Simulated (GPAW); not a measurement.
# STM contrast on 1T-HfS2 monolayer, part 2 of 2

Aim: Tersoff-Hamann images of 1T-HfS2 monolayer at several biases.

GPAW 26.7.0; GPAW, PAW setups; layer in a repeated cell with vacuum, relaxation of atoms and in-plane cell (the session's first sound run).

So far. Step 2 (Relaxing the atoms): The relaxation lowered the energy of the cell by 0.263 eV (energies extrapolated to zero smearing; the optimiser's log prints free energies). The largest force left on a free atom is 0.0075 eV/Å.

**3. The slab's potential**

With the geometry fixed, the planar mean of the potential gives the vacuum level on each side.

This step: GPAW, PAW setups; slab in vacuum (GPAW 26.7.0).

The cell differs from the one that the last finished run ended in (c 21.212 → 20.896 Å).

run.py reads:

```python
import json
import numpy as np
from ase import Atoms
from ase.dft.stm import STM
from gpaw import GPAW, PW

slab = Atoms(
    ['S', 'Hf', 'S'],
    positions=[
        [1.82652, 1.05454, 9.00000],
        [-0.00000, 0.00000, 10.44824],
        [0.00000, 2.10908, 11.89649]],
    cell=[[3.65304, 0.0, 0.0], [-1.82652, 3.16362, 0.0], [0.0, 0.0, 20.8965]],
    pbc=[True, True, False])

slab.calc = GPAW(mode=PW(400), xc='PBE', kpts={'size': (9, 9, 1), 'gamma': True},
                 occupations={'name': 'fermi-dirac', 'width': 0.05}, nbands='160%',
                 convergence={'density': 1e-05}, maxiter=200,
                 poissonsolver={'dipolelayer': 'xy'},
                 symmetry={'tolerance': 1e-3}, txt='slab.txt')
result = {}
energy = slab.get_potential_energy()
fermi = slab.calc.get_fermi_level()
v = slab.calc.get_electrostatic_potential().mean((0, 1)) - fermi
n = slab.calc.get_pseudo_density().mean((0, 1))
L = slab.cell[2, 2]
z = np.arange(len(v)) * L / len(v)
low, high = slab.positions[:, 2].min(), slab.positions[:, 2].max()
below, above = np.interp([low - 6.8, high + 6.8], z, v)
slopes = [np.interp(x, z, np.gradient(v, z)) for x in (low - 6.8, high + 6.8)]
eps = np.array([[slab.calc.get_eigenvalues(k, s) for k in range(len(slab.calc.get_ibz_k_points()))]
                for s in range(slab.calc.get_number_of_spins())]) - fermi
top, bottom = eps[eps < 0].max(), eps[eps > 0].min()
dipole = slab.get_dipole_moment()[2]
print(f'energy {energy:.4f} eV, Fermi level {fermi:.4f} eV, dipole {dipole:.5f} e A')
print(f'potential 6.8 A off the faces, from the Fermi level: lower {below:.4f} eV, upper {above:.4f} eV')
print(f'slope of the potential there: lower {slopes[0]:.5f}, upper {slopes[1]:.5f} eV/A')
print(f'nearest levels on the mesh: {top:.4f} and {bottom:.4f} eV')
print('magnetic moment', round(slab.get_magnetic_moment(), 3))
result.update(energy=energy, fermi=fermi, dipole=dipole, below=below, above=above, slopes=slopes, edges=[top, bottom],
              z=z.tolist(), v=v.tolist(), n=n.tolist(), positions=slab.positions.tolist(),
              forces=slab.get_forces(apply_constraint=False).tolist(), moments=slab.get_magnetic_moments().tolist())

# Images need the states of the whole zone, up to time reversal
slab.calc = slab.calc.fixed_density(symmetry={'point_group': False}, txt='states.txt', nbands='280%',
                                    convergence={'bands': 'CBM+2.3'})
stm = STM(slab)
result['stm'] = []
for bias in [-1.5, 2.0]:
    height = high + 4.0
    current = stm.get_averaged_current(bias, height)
    x, y, h = stm.scan(bias, current)
    i, f = divmod(height / L * stm.ldos.shape[2], 1)
    I = abs((1 - f) * stm.ldos[:, :, int(i)] + f * stm.ldos[:, :, int(i) + 1])
    print(f'bias {bias} V: mean current at 4.0 A {current:.4e}, corrugation {np.ptp(h):.4f} A')
    result['stm'].append(dict(bias=bias, current=current, h=(h - high).tolist(), I=I.tolist()))
json.dump(result, open('result.json', 'w'))
```

Command:

```sh
OMP_NUM_THREADS=1 OPENBLAS_NUM_THREADS=1 python run.py
```

The log of the run:

```text
energy -20.4190 eV, Fermi level -2.5651 eV, dipole -0.00022 e A
potential 6.8 A off the faces, from the Fermi level: lower 5.7836 eV, upper 5.7857 eV
slope of the potential there: lower 0.00002, upper -0.00002 eV/A
nearest levels on the mesh: -0.6401 and 0.6970 eV
magnetic moment 0.0
bias -1.5 V: mean current at 4.0 A 1.9870e-06, corrugation 0.1835 A
bias 2.0 V: mean current at 4.0 A 2.7187e-06, corrugation 0.3249 A
```

Run time: 97 s. Hardware: 1 thread of Arm Neoverse V2, shared host; peak memory 0.36 GiB.

This step gave:

| Item | Value |
| --- | --- |
| dipole along the normal | -2.19e-4 e·Å |
| levels nearest the Fermi level on the mesh | -0.6401, 0.6970 eV from the Fermi level |
| upper work function | 5.786 eV |
| lower work function | 5.784 eV |
| corrugation -1.5 | 0.1835 Å |
| corrugation 2 | 0.3249 Å |
| upper ionisation energy | 6.426 eV |

Electrostatic potential energy of an electron (without an applied field's), less the Fermi level, planar mean against z:

```
z (Å)  electrostatic potential energy of an electron (without an applied field's), less the Fermi level, planar mean (eV)
  0.0                                                                                                                5.78
  0.5                                                                                                                5.78
  1.0                                                                                                                5.78
  1.5                                                                                                                5.78
  2.0                                                                                                                5.78
  2.5                                                                                                                5.78
  3.0                                                                                                                5.78
  3.5                                                                                                                5.78
  4.0                                                                                                                5.78
  4.5                                                                                                                5.78
  5.0                                                                                                                5.78
  5.5                                                                                                                5.78
  6.0                                                                                                                5.78
  6.5                                                                                                                5.77
  7.0                                                                                                                5.71
  7.5                                                                                                                5.44
  8.0                                                                                                                4.09
  8.5                                                                                                               -1.97
  9.0                                                                                                               -13.4
  9.5                                                                                                               -6.77
 10.0                                                                                                               -10.7
 10.5                                                                                                               -17.1
 11.0                                                                                                               -8.77
 11.5                                                                                                               -8.01
 12.0                                                                                                               -12.2
 12.5                                                                                                              0.0202
 13.0                                                                                                                4.57
 13.5                                                                                                                5.54
 14.0                                                                                                                5.73
 14.5                                                                                                                5.78
 15.0                                                                                                                5.78
 15.5                                                                                                                5.79
 16.0                                                                                                                5.79
 16.5                                                                                                                5.79
 17.0                                                                                                                5.79
 17.5                                                                                                                5.79
 18.0                                                                                                                5.79
 18.5                                                                                                                5.79
 19.0                                                                                                                5.79
 19.5                                                                                                                5.79
 20.0                                                                                                                5.79
 20.5                                                                                                                5.79
```

Pseudo valence density, planar mean against z:

```
z (Å)  pseudo valence density, planar mean (e/Å³)
    5                                      7.7e-6
    6                                      1.7e-4
    7                                     0.00399
    8                                      0.0950
    9                                       0.331
   10                                       0.557
   11                                       0.494
   12                                       0.324
   13                                      0.0677
   14                                     0.00294
   15                                      1.2e-4
   16                                      5.3e-6
```

Tip height over the top atom over a1 and a2. Sample bias -1.5 V, constant current at the mean current 4.0 Å over the top atom.

Values in Å, 12 rows by 16 columns, each cell a mean:
```
3.91 3.93 3.95 3.98 4.01 4.03 4.04 4.05 4.05 4.04 4.02 4.00 3.97 3.94 3.92 3.91
3.93 3.95 3.98 4.02 4.04 4.06 4.07 4.07 4.06 4.05 4.03 4.00 3.97 3.94 3.92 3.91
3.97 4.00 4.03 4.05 4.07 4.08 4.09 4.08 4.07 4.05 4.03 4.00 3.97 3.94 3.93 3.94
4.00 4.02 4.05 4.07 4.08 4.09 4.09 4.08 4.07 4.05 4.02 3.99 3.96 3.95 3.95 3.97
4.02 4.04 4.06 4.08 4.09 4.09 4.08 4.07 4.05 4.02 4.00 3.97 3.95 3.95 3.96 3.99
4.02 4.05 4.06 4.07 4.08 4.07 4.07 4.05 4.02 4.00 3.97 3.95 3.94 3.95 3.97 3.99
4.02 4.03 4.05 4.05 4.05 4.04 4.03 4.01 3.98 3.96 3.94 3.93 3.93 3.94 3.97 3.99
4.00 4.01 4.02 4.02 4.02 4.01 4.00 3.98 3.95 3.94 3.94 3.94 3.94 3.94 3.96 3.99
3.97 3.97 3.97 3.97 3.97 3.97 3.96 3.95 3.93 3.93 3.94 3.93 3.93 3.95 3.96 3.97
3.94 3.94 3.94 3.94 3.94 3.95 3.95 3.95 3.94 3.94 3.95 3.94 3.95 3.95 3.94 3.94
3.91 3.91 3.91 3.92 3.93 3.96 3.97 3.98 3.98 3.98 3.98 3.97 3.96 3.94 3.92 3.91
3.91 3.91 3.92 3.93 3.96 3.98 4.00 4.01 4.01 4.01 4.00 3.99 3.97 3.94 3.92 3.91
```
Columns: a1 from 0 to 0.944; rows upwards: a2 from 0 to 0.944.

Local density of states summed over the bias window over a1 and a2. Sample bias -1.5 V, constant height 4.0 Å over the top atom.

Values in units of 1e-6 arbitrary, 12 rows by 16 columns, each cell a mean:
```
1.6 1.7 1.8 1.9 2.0 2.2 2.3 2.3 2.3 2.2 2.1 2.0 1.8 1.7 1.6 1.6
1.7 1.8 1.9 2.1 2.3 2.4 2.5 2.5 2.5 2.4 2.2 2.0 1.8 1.7 1.7 1.6
1.8 2.0 2.2 2.4 2.6 2.7 2.7 2.7 2.6 2.4 2.2 2.0 1.8 1.7 1.7 1.7
2.0 2.1 2.4 2.6 2.7 2.8 2.8 2.7 2.5 2.3 2.1 1.9 1.8 1.8 1.8 1.8
2.1 2.3 2.5 2.6 2.7 2.7 2.7 2.5 2.3 2.1 2.0 1.9 1.8 1.8 1.8 1.9
2.1 2.3 2.5 2.6 2.6 2.6 2.5 2.3 2.1 2.0 1.8 1.8 1.7 1.7 1.8 1.9
2.1 2.2 2.3 2.4 2.4 2.3 2.2 2.1 1.9 1.8 1.7 1.7 1.7 1.7 1.8 1.9
2.0 2.1 2.1 2.1 2.1 2.1 2.0 1.9 1.8 1.7 1.7 1.7 1.7 1.7 1.8 1.9
1.8 1.9 1.9 1.9 1.9 1.8 1.8 1.8 1.7 1.7 1.7 1.7 1.7 1.8 1.8 1.8
1.7 1.7 1.7 1.7 1.7 1.8 1.8 1.8 1.7 1.7 1.7 1.7 1.8 1.8 1.7 1.7
1.6 1.6 1.6 1.7 1.7 1.8 1.8 1.9 1.9 1.9 1.9 1.9 1.8 1.7 1.7 1.6
1.6 1.6 1.6 1.7 1.8 1.9 2.0 2.0 2.1 2.0 2.0 1.9 1.8 1.7 1.7 1.6
```
Columns: a1 from 0 to 0.944; rows upwards: a2 from 0 to 0.944.

Tip height over the top atom over a1 and a2. Sample bias 2 V, constant current at the mean current 4.0 Å over the top atom.

Values in Å, 12 rows by 16 columns, each cell a mean:
```
3.82 3.85 3.90 3.95 4.00 4.03 4.05 4.06 4.06 4.05 4.03 3.99 3.94 3.89 3.84 3.82
3.87 3.91 3.97 4.01 4.05 4.07 4.08 4.09 4.08 4.07 4.04 3.99 3.94 3.89 3.86 3.85
3.94 3.99 4.03 4.07 4.09 4.11 4.11 4.11 4.09 4.07 4.03 3.99 3.94 3.90 3.88 3.89
3.99 4.03 4.07 4.09 4.11 4.12 4.12 4.11 4.09 4.06 4.02 3.98 3.94 3.92 3.92 3.95
4.03 4.06 4.08 4.10 4.11 4.12 4.11 4.09 4.07 4.04 4.00 3.97 3.95 3.95 3.96 3.99
4.04 4.06 4.08 4.09 4.10 4.09 4.08 4.07 4.04 4.01 3.98 3.96 3.96 3.96 3.98 4.01
4.03 4.05 4.06 4.07 4.07 4.06 4.04 4.02 4.00 3.98 3.97 3.96 3.96 3.97 3.98 4.01
4.00 4.01 4.02 4.02 4.02 4.01 4.00 3.99 3.97 3.97 3.96 3.96 3.96 3.97 3.98 3.99
3.95 3.95 3.95 3.95 3.95 3.95 3.95 3.96 3.96 3.96 3.96 3.96 3.96 3.96 3.95 3.95
3.89 3.89 3.89 3.89 3.90 3.92 3.94 3.96 3.96 3.97 3.97 3.96 3.95 3.94 3.91 3.90
3.83 3.83 3.84 3.86 3.89 3.93 3.96 3.98 3.99 4.00 3.99 3.97 3.94 3.90 3.87 3.85
3.80 3.82 3.85 3.89 3.93 3.97 4.00 4.02 4.03 4.02 4.01 3.98 3.94 3.89 3.85 3.82
```
Columns: a1 from 0 to 0.944; rows upwards: a2 from 0 to 0.944.

Local density of states summed over the bias window over a1 and a2. Sample bias 2 V, constant height 4.0 Å over the top atom.

Ten even steps from '_' (1.78 × 1e-6 arbitrary) to '@' (3.96 × 1e-6 arbitrary):
```
____..::--==++********++==--::..____
__..::--==++**######**++==--::..____
..::--==**##%%%%%%%%##**==--::......
::--==**##%%@@@@@@%%##**==--::......
--==++##%%@@@@@@@@%%##++==--::::::::
==++**%%@@@@@@@@@@%%**++==--::::::--
==**##%%@@@@@@@@%%##**==------------
++**##%%@@@@@@%%##**++==----------==
++**##%%%%%%%%##**++==------------==
++****######****++====----------====
==++++****++++====----------------==
==============----------------------
------------------------------------
::::::::::::::------------------::::
..........::::----------------::::..
______....::::------==------::::....
______....::----========----::....__
______..::--====++++++====--::..____
```
Columns: a1 from 0 to 0.944; rows upwards: a2 from 0 to 0.944.

The layer is gapped, so the Fermi level lies somewhere inside the gap, set by smearing and numerics, and these work functions are no property of the material; the band edges below the vacuum level are. The potential is flat to 1.9e-5 eV/Å where it is read, so the vacuum is wide enough.

**4. A changed run**

One more run, with changed settings.

Changes to run.py since step 3:

```diff
@@ -3,4 +3,4 @@
 from ase import Atoms
-from ase.dft.stm import STM
 from gpaw import GPAW, PW
+from gpaw.external import ConstantElectricField
 
@@ -13,3 +13,3 @@
     cell=[[3.65304, 0.0, 0.0], [-1.82652, 3.16362, 0.0], [0.0, 0.0, 20.8965]],
-    pbc=[True, True, False])
+    pbc=[True, True, True])
 
@@ -17,4 +17,4 @@
                  occupations={'name': 'fermi-dirac', 'width': 0.05}, nbands='160%',
-                 convergence={'density': 1e-05}, maxiter=200,
-                 poissonsolver={'dipolelayer': 'xy'},
+                 convergence={'density': 1e-05}, maxiter=75,
+                 external=ConstantElectricField(0.1, [0, 0, 1]),
                  symmetry={'tolerance': 1e-3}, txt='slab.txt')
@@ -42,16 +42,2 @@
               forces=slab.get_forces(apply_constraint=False).tolist(), moments=slab.get_magnetic_moments().tolist())
-
-# Images need the states of the whole zone, up to time reversal
-slab.calc = slab.calc.fixed_density(symmetry={'point_group': False}, txt='states.txt', nbands='280%',
-                                    convergence={'bands': 'CBM+2.3'})
-stm = STM(slab)
-result['stm'] = []
-for bias in [-1.5, 2.0]:
-    height = high + 4.0
-    current = stm.get_averaged_current(bias, height)
-    x, y, h = stm.scan(bias, current)
-    i, f = divmod(height / L * stm.ldos.shape[2], 1)
-    I = abs((1 - f) * stm.ldos[:, :, int(i)] + f * stm.ldos[:, :, int(i) + 1])
-    print(f'bias {bias} V: mean current at 4.0 A {current:.4e}, corrugation {np.ptp(h):.4f} A')
-    result['stm'].append(dict(bias=bias, current=current, h=(h - high).tolist(), I=I.tolist()))
 json.dump(result, open('result.json', 'w'))
```

The log of the run:

```text
energy -20.4210 eV, Fermi level -2.5656 eV, dipole 0.03854 e A
potential 6.8 A off the faces, from the Fermi level: lower 5.8489 eV, upper 5.7219 eV
slope of the potential there: lower 0.02889, upper 0.02886 eV/A
nearest levels on the mesh: -0.6401 and 0.6970 eV
magnetic moment 0.0
```

The job ended after 83 s (1 thread; peak memory 0.27 GiB).

The run finished. A setting was moved off its sound value on purpose, so it serves as a test and not as the result.

The fault put into the input: a field without a dipole layer in a repeating cell (field = 0.1, dipole = false and pbc_z = true).

Side by side:

```
                     quantity  this run  sound run  difference
dipole along the normal (e·Å)  0.038536  -2.190e-4      0.0388
```

One result that differs is the dipole along the normal, 0.0385 e·Å against -2.2e-4 e·Å.

**5. Results**

| Item | Value |
| --- | --- |
| work function, both faces (Fermi level placed in the gap by the smearing) | 5.79 eV |
| ionisation energy from the upper face (highest filled level on the mesh) | 6.43 eV |
| electron affinity from the upper face (lowest empty Kohn-Sham level on the mesh) | 5.09 eV |
| dipole along the normal | -2.2e-4 e Å |
| corrugation at -1.5 V | 0.184 Å |
| corrugation at 2 V | 0.325 Å |

In words: The corrugation at constant current is largest at 2 V, where the tip height varies by 0.32 Å over the cell. Negative sample bias images filled states, positive bias empty ones. The levels nearest the Fermi level on the mesh lie 1.34 eV apart, so the slab is gapped there: the smearing puts the Fermi level inside the gap, and from either face the ionisation energy is the work function plus 0.64 eV. Both are Kohn-Sham levels on the mesh, and semilocal gaps are too small, so the affinity tends to come out too large and the ionisation energy too small. The images are of Tersoff-Hamann type: an s-wave tip, no tip-sample forces, heights closer than in a microscope. With elements this heavy, spin-orbit coupling can move band edges by tenths of an eV. Biases count from a Fermi level whose place in the gap is arbitrary, so only their reach past the band edges has a meaning. The small printed dipole stands for a step of 3.4 meV from the lower to the upper face, and the probes find 2.1 meV; values this small are near the numerical noise of both. The layer's cell and atoms come from the relaxation; spin-orbit coupling and temperature are left out.

[Logs are printed without paths, hosts, clocks, repeated set-up lines and the standing remarks that a program may print on its own settings, such as how far it seeks lower states.]

[Hosts, paths, dates, database ids (printed as entryN), source tags and the programs' standing remarks are cut or masked in the printed files.]
